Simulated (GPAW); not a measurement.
# 2H-CrSTe monolayer: work function by functional and basis

Aim: the work function of both faces of 2H-CrSTe monolayer, and its spread over functionals and bases.

Main program and level: GPAW 26.7.0; GPAW, PAW setups; layer in a repeated cell with vacuum, relaxation of atoms and in-plane cell, in the first sound run; inputs show where later runs differ.

## Step 1: The starting structure

The cell holds 3 atoms: 1 Te, 1 Cr and 1 S. Cell: a = 3.365 Å, b = 3.365 Å, c = 17.074 Å, α = 90.0°, β = 90.0°, γ = 120.0°. Vacuum lies along c.

Coordinates:

```cif
data_structure
_symmetry_space_group_name_H-M 'P 1'
_symmetry_Int_Tables_number 1
_cell_length_a 3.3650
_cell_length_b 3.3650
_cell_length_c 17.0736
_cell_angle_alpha 90.000
_cell_angle_beta 90.000
_cell_angle_gamma 120.000
_cell_volume 167.43
loop_
_atom_site_label
_atom_site_type_symbol
_atom_site_fract_x
_atom_site_fract_y
_atom_site_fract_z
_atom_site_occupancy
Te1 Te 0.33333 0.66667 0.40999 1
Cr2 Cr 0.00000 0.00000 0.51563 1
S3 S 0.33333 0.66667 0.59001 1
```

## Step 2: Relaxing the atoms

Forces are removed first; all later runs use this geometry.

Input file run.py:

```python
import json
import numpy as np
from ase import Atoms
from ase.filters import FrechetCellFilter
from ase.optimize import BFGS
from gpaw import GPAW, PW

slab = Atoms(
    ['Te', 'Cr', 'S'],
    positions=[
        [-0.00000, 1.94278, 7.00000],
        [0.00000, 0.00000, 8.80372],
        [-0.00000, 1.94278, 10.07361]],
    cell=[[3.365, 0.0, 0.0], [-1.6825, 2.91418, 0.0], [0.0, 0.0, 17.0736]],
    pbc=[True, True, True])

slab.calc = GPAW(mode=PW(600), xc='PBE', kpts={'size': (9, 9, 1), 'gamma': True},
                 occupations={'name': 'fermi-dirac', 'width': 0.05}, nbands='160%',
                 convergence={'density': 1e-05}, maxiter=200,
                 symmetry={'tolerance': 1e-3}, txt='slab.txt')
result = {}
# The in-plane cell is free; stress needs a cell that repeats along all three vectors
path = []
opt = BFGS(FrechetCellFilter(slab, mask=[1, 1, 0, 0, 0, 1]), maxstep=0.2)
opt.attach(lambda: path.append((slab.get_potential_energy(), slab.positions.tolist(), slab.get_forces().tolist())))
result['relaxed'] = bool(opt.run(fmax=0.02, steps=45))
result['path'] = path
result['cell'] = slab.cell.tolist()
print('in-plane lattice', slab.cell.cellpar().round(4)[[0, 1, 5]])
energy = slab.get_potential_energy()
fermi = slab.calc.get_fermi_level()
v = slab.calc.get_electrostatic_potential().mean((0, 1)) - fermi
n = slab.calc.get_pseudo_density().mean((0, 1))
L = slab.cell[2, 2]
z = np.arange(len(v)) * L / len(v)
low, high = slab.positions[:, 2].min(), slab.positions[:, 2].max()
below, above = np.interp([low - 4.8, high + 4.8], z, v)
slopes = [np.interp(x, z, np.gradient(v, z)) for x in (low - 4.8, high + 4.8)]
eps = np.array([[slab.calc.get_eigenvalues(k, s) for k in range(len(slab.calc.get_ibz_k_points()))]
                for s in range(slab.calc.get_number_of_spins())]) - fermi
top, bottom = eps[eps < 0].max(), eps[eps > 0].min()
dipole = slab.get_dipole_moment()[2]
print(f'energy {energy:.4f} eV, Fermi level {fermi:.4f} eV, dipole {dipole:.5f} e A')
print(f'potential 4.8 A off the faces, from the Fermi level: lower {below:.4f} eV, upper {above:.4f} eV')
print(f'slope of the potential there: lower {slopes[0]:.5f}, upper {slopes[1]:.5f} eV/A')
print(f'nearest levels on the mesh: {top:.4f} and {bottom:.4f} eV')
print('magnetic moment', round(slab.get_magnetic_moment(), 3))
result.update(energy=energy, fermi=fermi, dipole=dipole, below=below, above=above, slopes=slopes, edges=[top, bottom],
              z=z.tolist(), v=v.tolist(), n=n.tolist(), positions=slab.positions.tolist(),
              forces=slab.get_forces(apply_constraint=False).tolist(), moments=slab.get_magnetic_moments().tolist())
json.dump(result, open('result.json', 'w'))
```

Run with:

```
$ OMP_NUM_THREADS=1 OPENBLAS_NUM_THREADS=1 python run.py
```

What it wrote:

```text
Step          Energy          fmax
BFGS:    0      -17.573480        0.450857
BFGS:    1      -17.583105        0.400513
BFGS:    2      -17.592094        1.285683
BFGS:    3      -17.620820        0.268819
BFGS:    4      -17.625581        0.276850
BFGS:    5      -17.632880        0.247714
BFGS:    6      -17.634352        0.101404
BFGS:    7      -17.634710        0.023852
BFGS:    8      -17.634735        0.019922
in-plane lattice [  3.2696   3.2696 120.    ]
energy -17.6338 eV, Fermi level -0.0933 eV, dipole -0.12011 e A
potential 4.8 A off the faces, from the Fermi level: lower 4.5353 eV, upper 5.1255 eV
slope of the potential there: lower -0.13752, upper -0.13724 eV/A
nearest levels on the mesh: -0.1453 and 0.1398 eV
magnetic moment 0.0
```

It took 85 s on 1 thread of AMD EPYC 9R14 (Zen 4), shared host; peak memory 0.3 GiB.

This run has no spin polarisation, although Cr can carry a moment.

Numbers from this step:

```
dipole along the normal                    : -0.1201 e·Å
levels nearest the Fermi level on the mesh : -0.1453, 0.1398 eV from the Fermi level
```

The electrostatic potential energy of an electron (without an applied field's), less the Fermi level, planar mean by z:

| z (Å) | electrostatic potential energy of an electron (without an applied field's), less the Fermi level, planar mean (eV) |
| --- | --- |
| 0.0 | 4.83 |
| 0.5 | 4.76 |
| 1.0 | 4.70 |
| 1.5 | 4.63 |
| 2.0 | 4.56 |
| 2.5 | 4.49 |
| 3.0 | 4.42 |
| 3.5 | 4.35 |
| 4.0 | 4.27 |
| 4.5 | 4.14 |
| 5.0 | 3.84 |
| 5.5 | 2.80 |
| 6.0 | -1.09 |
| 6.5 | -13.5 |
| 7.0 | -25.5 |
| 7.5 | -11.5 |
| 8.0 | -4.22 |
| 8.5 | -10.7 |
| 9.0 | -11.6 |
| 9.5 | -6.04 |
| 10.0 | -16.2 |
| 10.5 | -8.10 |
| 11.0 | 2.35 |
| 11.5 | 4.90 |
| 12.0 | 5.38 |
| 12.5 | 5.43 |
| 13.0 | 5.38 |
| 13.5 | 5.32 |
| 14.0 | 5.25 |
| 14.5 | 5.19 |
| 15.0 | 5.12 |
| 15.5 | 5.05 |
| 16.0 | 4.98 |
| 16.5 | 4.91 |

The pseudo valence density, planar mean oscillates, so the rows of the table below give means over windows of 1.05 Å about each position, cut where the curve ends. Its maxima inside the range that stand out by 2 % of the span (Å: e/Å³): 6.4: 0.348, 7.5: 0.405, 8.7: 0.524, 9.8: 0.491, 10.5: 0.395. Its minima: 7.0: 0.115, 8.0: 0.336, 9.2: 0.438, 10.3: 0.379.

Pseudo valence density, planar mean against z; means over each step:

| z (Å) | pseudo valence density, planar mean (e/Å³) |
| --- | --- |
| 2.63 | 2.3e-5 |
| 3.68 | 4.6e-4 |
| 4.73 | 0.00921 |
| 5.78 | 0.137 |
| 6.83 | 0.245 |
| 7.88 | 0.366 |
| 8.93 | 0.472 |
| 9.98 | 0.432 |
| 11.03 | 0.180 |
| 12.08 | 0.00985 |
| 13.13 | 4.0e-4 |
| 14.18 | 2.0e-5 |

The relaxation lowered the energy of the cell by 0.0684 eV (energies extrapolated to zero smearing; the optimiser's log prints free energies). The largest force left on a free atom is 0.020 eV/Å.

## Step 3: The slab's potential

With the geometry fixed, the planar mean of the potential gives the vacuum level on each side.

This step: GPAW, PAW setups; slab in vacuum (GPAW 26.7.0).

The cell differs from the one that the last finished run ended in (c 17.074 → 17.176 Å).

Edit run.py of step 2 so:

```diff
@@ -3,4 +3,2 @@
 from ase import Atoms
-from ase.filters import FrechetCellFilter
-from ase.optimize import BFGS
 from gpaw import GPAW, PW
@@ -10,21 +8,14 @@
     positions=[
-        [-0.00000, 1.94278, 7.00000],
-        [0.00000, 0.00000, 8.80372],
-        [-0.00000, 1.94278, 10.07361]],
-    cell=[[3.365, 0.0, 0.0], [-1.6825, 2.91418, 0.0], [0.0, 0.0, 17.0736]],
-    pbc=[True, True, True])
+        [0.00000, 1.88768, 7.00000],
+        [-0.00000, -0.00000, 8.81299],
+        [0.00000, 1.88768, 10.17627]],
+    cell=[[3.26957, -0.0, 0.0], [-1.63478, 2.83153, 0.0], [0.0, 0.0, 17.1763]],
+    pbc=[True, True, False])
 
-slab.calc = GPAW(mode=PW(600), xc='PBE', kpts={'size': (9, 9, 1), 'gamma': True},
+slab.calc = GPAW(mode=PW(400), xc='PBE', kpts={'size': (9, 9, 1), 'gamma': True},
                  occupations={'name': 'fermi-dirac', 'width': 0.05}, nbands='160%',
                  convergence={'density': 1e-05}, maxiter=200,
+                 poissonsolver={'dipolelayer': 'xy'},
                  symmetry={'tolerance': 1e-3}, txt='slab.txt')
 result = {}
-# The in-plane cell is free; stress needs a cell that repeats along all three vectors
-path = []
-opt = BFGS(FrechetCellFilter(slab, mask=[1, 1, 0, 0, 0, 1]), maxstep=0.2)
-opt.attach(lambda: path.append((slab.get_potential_energy(), slab.positions.tolist(), slab.get_forces().tolist())))
-result['relaxed'] = bool(opt.run(fmax=0.02, steps=45))
-result['path'] = path
-result['cell'] = slab.cell.tolist()
-print('in-plane lattice', slab.cell.cellpar().round(4)[[0, 1, 5]])
 energy = slab.get_potential_energy()
```

What it wrote:

```text
energy -17.5717 eV, Fermi level -0.1329 eV, dipole -0.08080 e A
potential 4.8 A off the faces, from the Fermi level: lower 4.0629 eV, upper 5.6399 eV
slope of the potential there: lower -0.00031, upper 0.00007 eV/A
nearest levels on the mesh: -0.1376 and 0.1332 eV
magnetic moment 0.0
```

Wall time 8.9 s (1 thread); peak memory 0.17 GiB.

Numbers from this step:

| Property | Result |
| --- | --- |
| dipole along the normal | -0.08080 e·Å |
| levels nearest the Fermi level on the mesh | -0.1376, 0.1332 eV from the Fermi level |
| upper work function | 5.640 eV |
| lower work function | 4.063 eV |

Electrostatic potential energy of an electron (without an applied field's), less the Fermi level, planar mean against z:

| z (Å) | electrostatic potential energy of an electron (without an applied field's), less the Fermi level, planar mean (eV) |
| --- | --- |
| 0 | 4.85 |
| 1 | 4.06 |
| 2 | 4.06 |
| 3 | 4.06 |
| 4 | 4.05 |
| 5 | 3.77 |
| 6 | -0.632 |
| 7 | -25.6 |
| 8 | -4.29 |
| 9 | -12.2 |
| 10 | -15.3 |
| 11 | 1.95 |
| 12 | 5.48 |
| 13 | 5.63 |
| 14 | 5.64 |
| 15 | 5.64 |
| 16 | 5.64 |
| 17 | 5.25 |

The pseudo valence density, planar mean oscillates, so the rows of the table below give means over windows of 1.07 Å about each position, cut where the curve ends. Its maxima inside the range that stand out by 2 % of the span (Å: e/Å³): 6.4: 0.345, 7.5: 0.403, 8.8: 0.533, 9.9: 0.483, 10.5: 0.392. Its minima: 7.1: 0.139, 8.2: 0.335, 9.2: 0.441, 10.3: 0.377.

The pseudo valence density, planar mean by z; means over each step:

| z (Å) | pseudo valence density, planar mean (e/Å³) |
| --- | --- |
| 2.67 | 2.8e-5 |
| 3.74 | 5.5e-4 |
| 4.81 | 0.0111 |
| 5.88 | 0.159 |
| 6.95 | 0.251 |
| 8.02 | 0.372 |
| 9.09 | 0.477 |
| 10.16 | 0.415 |
| 11.23 | 0.127 |
| 12.30 | 0.00546 |
| 13.37 | 2.0e-4 |
| 14.44 | 9.1e-6 |

The potential is flat to 3.1e-4 eV/Å where it is read, so the vacuum is wide enough.

## Step 4: Self-consistent run: xc = "revPBE"

The same geometry under revPBE, to see how far the functional moves the levels against the vacuum.

Edit run.py of step 3 so:

```diff
@@ -14,3 +14,3 @@
 
-slab.calc = GPAW(mode=PW(400), xc='PBE', kpts={'size': (9, 9, 1), 'gamma': True},
+slab.calc = GPAW(mode=PW(400), xc='revPBE', kpts={'size': (9, 9, 1), 'gamma': True},
                  occupations={'name': 'fermi-dirac', 'width': 0.05}, nbands='160%',
```

What it wrote:

```text
energy -16.5427 eV, Fermi level -0.0433 eV, dipole -0.08135 e A
potential 4.8 A off the faces, from the Fermi level: lower 3.9576 eV, upper 5.5452 eV
slope of the potential there: lower -0.00034, upper 0.00008 eV/A
nearest levels on the mesh: -0.1369 and 0.1349 eV
magnetic moment 0.0
```

Elapsed: 7.8 s, on 1 thread; peak memory 0.17 GiB.

Numbers from this step:

```
dipole along the normal                    : -0.08135 e·Å
levels nearest the Fermi level on the mesh : -0.1369, 0.1349 eV from the Fermi level
upper work function                        : 5.545 eV
lower work function                        : 3.958 eV
```

Table of electrostatic potential energy of an electron (without an applied field's), less the Fermi level, planar mean by z:

| z (Å) | electrostatic potential energy of an electron (without an applied field's), less the Fermi level, planar mean (eV) |
| --- | --- |
| 0.0 | 4.75 |
| 0.5 | 3.96 |
| 1.0 | 3.96 |
| 1.5 | 3.96 |
| 2.0 | 3.96 |
| 2.5 | 3.96 |
| 3.0 | 3.96 |
| 3.5 | 3.95 |
| 4.0 | 3.94 |
| 4.5 | 3.89 |
| 5.0 | 3.67 |
| 5.5 | 2.79 |
| 6.0 | -0.706 |
| 6.5 | -12.3 |
| 7.0 | -25.6 |
| 7.5 | -12.8 |
| 8.0 | -4.37 |
| 8.5 | -10.1 |
| 9.0 | -12.2 |
| 9.5 | -6.14 |
| 10.0 | -15.3 |
| 10.5 | -9.42 |
| 11.0 | 1.89 |
| 11.5 | 4.79 |
| 12.0 | 5.38 |
| 12.5 | 5.51 |
| 13.0 | 5.54 |
| 13.5 | 5.54 |
| 14.0 | 5.54 |
| 14.5 | 5.55 |
| 15.0 | 5.55 |
| 15.5 | 5.55 |
| 16.0 | 5.55 |
| 16.5 | 5.55 |
| 17.0 | 5.15 |

The pseudo valence density, planar mean by z:

| z (Å) | pseudo valence density, planar mean (e/Å³) |
| --- | --- |
| 0.00 | 1.3e-6 |
| 0.43 | 1.4e-6 |
| 0.86 | 1.6e-6 |
| 1.29 | 2.0e-6 |
| 1.93 | 8.5e-7 |
| 2.36 | 6.5e-6 |
| 2.79 | 2.5e-5 |
| 3.22 | 8.5e-5 |
| 3.65 | 2.8e-4 |
| 4.08 | 9.3e-4 |
| 4.51 | 0.00307 |
| 4.94 | 0.0104 |
| 5.58 | 0.0630 |
| 6.01 | 0.182 |
| 6.44 | 0.345 |
| 6.87 | 0.151 |
| 7.30 | 0.302 |
| 7.73 | 0.386 |
| 8.16 | 0.335 |
| 8.80 | 0.534 |
| 9.23 | 0.441 |
| 9.66 | 0.483 |
| 10.09 | 0.404 |
| 10.52 | 0.392 |
| 10.95 | 0.205 |
| 11.38 | 0.0608 |
| 12.02 | 0.00774 |
| 12.45 | 0.00202 |
| 12.88 | 5.5e-4 |
| 13.31 | 1.6e-4 |
| 13.74 | 4.6e-5 |
| 14.17 | 1.4e-5 |
| 14.60 | 4.9e-6 |
| 15.03 | 2.1e-6 |
| 15.67 | -6.0e-7 |
| 16.10 | -8.5e-7 |
| 16.53 | -1.0e-6 |
| 16.96 | -1.1e-6 |

Force by atom:

| atom | x (eV/Å) | y (eV/Å) | z (eV/Å) | size |
| --- | --- | --- | --- | --- |
| Te1 | 0.000 | 0.000 | -0.178 | 0.178 |
| Cr2 | 0.000 | 0.000 | -0.025 | 0.025 |
| S3 | 0.000 | 0.000 | 0.203 | 0.203 |

The upper face's work function is 5.545 eV, against 5.640 eV in the first plane-wave PBE run at this geometry.

## Step 5: Self-consistent run: xc = "RPBE"

The same geometry under RPBE, to see how far the functional moves the levels against the vacuum.

Edit run.py of step 4 so:

```diff
@@ -14,3 +14,3 @@
 
-slab.calc = GPAW(mode=PW(400), xc='revPBE', kpts={'size': (9, 9, 1), 'gamma': True},
+slab.calc = GPAW(mode=PW(400), xc='RPBE', kpts={'size': (9, 9, 1), 'gamma': True},
                  occupations={'name': 'fermi-dirac', 'width': 0.05}, nbands='160%',
```

What it wrote:

```text
energy -16.3484 eV, Fermi level -0.0348 eV, dipole -0.08195 e A
potential 4.8 A off the faces, from the Fermi level: lower 3.9527 eV, upper 5.5520 eV
slope of the potential there: lower -0.00035, upper 0.00008 eV/A
nearest levels on the mesh: -0.1396 and 0.1371 eV
magnetic moment 0.0
```

Elapsed: 8.1 s, on 1 thread; peak memory 0.17 GiB.

This step gave:

- dipole along the normal: -0.08195 e·Å
- levels nearest the Fermi level on the mesh: -0.1396, 0.1371 eV from the Fermi level
- upper work function: 5.552 eV
- lower work function: 3.953 eV

The upper face's work function is 5.552 eV, against 5.640 eV in the first plane-wave PBE run at this geometry.

## Step 6: Self-consistent run: xc = "vdW-DF2"

The same geometry under vdW-DF2, to see how far the functional moves the levels against the vacuum (the van der Waals functionals take revPBE setups).

Edit run.py of step 5 so:

```diff
@@ -14,3 +14,3 @@
 
-slab.calc = GPAW(mode=PW(400), xc='RPBE', kpts={'size': (9, 9, 1), 'gamma': True},
+slab.calc = GPAW(mode=PW(400), xc='vdW-DF2', kpts={'size': (9, 9, 1), 'gamma': True},
                  occupations={'name': 'fermi-dirac', 'width': 0.05}, nbands='160%',
```

What it wrote:

```text
energy -192.1712 eV, Fermi level -0.3550 eV, dipole -0.08547 e A
potential 4.8 A off the faces, from the Fermi level: lower 4.3785 eV, upper 6.0469 eV
slope of the potential there: lower -0.00096, upper 0.00033 eV/A
nearest levels on the mesh: -0.1450 and 0.1295 eV
magnetic moment 0.0
```

Wall time 13 s (1 thread); peak memory 0.28 GiB.

Numbers from this step:

```yaml
dipole_along_the_normal: -0.08547 e·Å
levels_nearest_the_fermi_level_on_the_mesh: -0.1450, 0.1295 eV from the Fermi level
upper_work_function: 6.047 eV
lower_work_function: 4.378 eV
```

Electrostatic potential energy of an electron (without an applied field's), less the Fermi level, planar mean against z:

| z (Å) | electrostatic potential energy of an electron (without an applied field's), less the Fermi level, planar mean (eV) |
| --- | --- |
| 0 | 5.21 |
| 1 | 4.38 |
| 2 | 4.38 |
| 3 | 4.38 |
| 4 | 4.35 |
| 5 | 4.01 |
| 6 | -0.624 |
| 7 | -25.7 |
| 8 | -4.50 |
| 9 | -12.2 |
| 10 | -15.2 |
| 11 | 2.15 |
| 12 | 5.85 |
| 13 | 6.03 |
| 14 | 6.05 |
| 15 | 6.05 |
| 16 | 6.05 |
| 17 | 5.63 |

The upper face's work function is 6.047 eV, against 5.640 eV in the first plane-wave PBE run at this geometry.

## Step 7: OptPBE vdW: xc = "optPBE-vdW"

The same geometry under optPBE-vdW, to see how far the functional moves the levels against the vacuum (the van der Waals functionals take revPBE setups).

Edit run.py of step 6 so:

```diff
@@ -14,3 +14,3 @@
 
-slab.calc = GPAW(mode=PW(400), xc='vdW-DF2', kpts={'size': (9, 9, 1), 'gamma': True},
+slab.calc = GPAW(mode=PW(400), xc='optPBE-vdW', kpts={'size': (9, 9, 1), 'gamma': True},
                  occupations={'name': 'fermi-dirac', 'width': 0.05}, nbands='160%',
```

What it wrote:

```text
energy -46.4676 eV, Fermi level -0.2973 eV, dipole -0.08259 e A
potential 4.8 A off the faces, from the Fermi level: lower 4.2780 eV, upper 5.8898 eV
slope of the potential there: lower -0.00047, upper 0.00011 eV/A
nearest levels on the mesh: -0.1415 and 0.1320 eV
magnetic moment 0.0
```

The job ended after 14 s (1 thread; peak memory 0.28 GiB).

This step gave:

```
dipole along the normal                    : -0.08259 e·Å
levels nearest the Fermi level on the mesh : -0.1415, 0.1320 eV from the Fermi level
upper work function                        : 5.890 eV
lower work function                        : 4.278 eV
```

Electrostatic potential energy of an electron (without an applied field's), less the Fermi level, planar mean against z:

z (Å), electrostatic potential energy of an electron (without an applied field's), less the Fermi level, planar mean (eV) and a bar from the least value:
```
      0.0        5.1 #############################
      0.5        4.3 ############################
      1.0        4.3 ############################
      1.5        4.3 ############################
      2.0        4.3 ############################
      2.5        4.3 ############################
      3.0        4.3 ############################
      3.5        4.3 ############################
      4.0        4.3 ############################
      4.5        4.2 ############################
      5.0        3.9 ############################
      5.5        3.0 ###########################
      6.0       -0.6 ########################
      6.5      -12.2 #############
      7.0      -25.5 
      7.5      -12.7 ############
      8.0       -4.3 ####################
      8.5      -10.0 ###############
      9.0      -12.1 #############
      9.5       -6.0 ###################
     10.0      -15.2 ##########
     10.5       -9.3 ################
     11.0        2.1 ##########################
     11.5        5.1 #############################
     12.0        5.7 ##############################
     12.5        5.8 ##############################
     13.0        5.9 ##############################
     13.5        5.9 ##############################
     14.0        5.9 ##############################
     14.5        5.9 ##############################
     15.0        5.9 ##############################
     15.5        5.9 ##############################
     16.0        5.9 ##############################
     16.5        5.9 ##############################
     17.0        5.5 ##############################
```

The upper face's work function is 5.890 eV, against 5.640 eV in the first plane-wave PBE run at this geometry.

## Step 8: Self-consistent run: xc = "LDA"

The same geometry under LDA, to see how far the functional moves the levels against the vacuum.

Edit run.py of step 7 so:

```diff
@@ -14,3 +14,3 @@
 
-slab.calc = GPAW(mode=PW(400), xc='optPBE-vdW', kpts={'size': (9, 9, 1), 'gamma': True},
+slab.calc = GPAW(mode=PW(400), xc='LDA', kpts={'size': (9, 9, 1), 'gamma': True},
                  occupations={'name': 'fermi-dirac', 'width': 0.05}, nbands='160%',
```

What it wrote:

```text
energy -20.0030 eV, Fermi level -0.4017 eV, dipole -0.07830 e A
potential 4.8 A off the faces, from the Fermi level: lower 4.3432 eV, upper 5.8712 eV
slope of the potential there: lower -0.00026, upper 0.00005 eV/A
nearest levels on the mesh: -0.1343 and 0.1257 eV
magnetic moment 0.0
```

Wall time 10 s (1 thread); peak memory 0.16 GiB.

Numbers from this step:

```
dipole along the normal                    : -0.07830 e·Å
levels nearest the Fermi level on the mesh : -0.1343, 0.1257 eV from the Fermi level
upper work function                        : 5.871 eV
lower work function                        : 4.343 eV
```

The upper face's work function is 5.871 eV, against 5.640 eV in the first plane-wave PBE run at this geometry.

(Part 1 of 2 ends here.)

[Logs are printed without paths, hosts, clocks, repeated set-up lines and the standing remarks that a program may print on its own settings, such as how far it seeks lower states.]

[Hosts, paths, dates, database ids (printed as entryN), source tags and the programs' standing remarks are cut or masked in the printed files.]
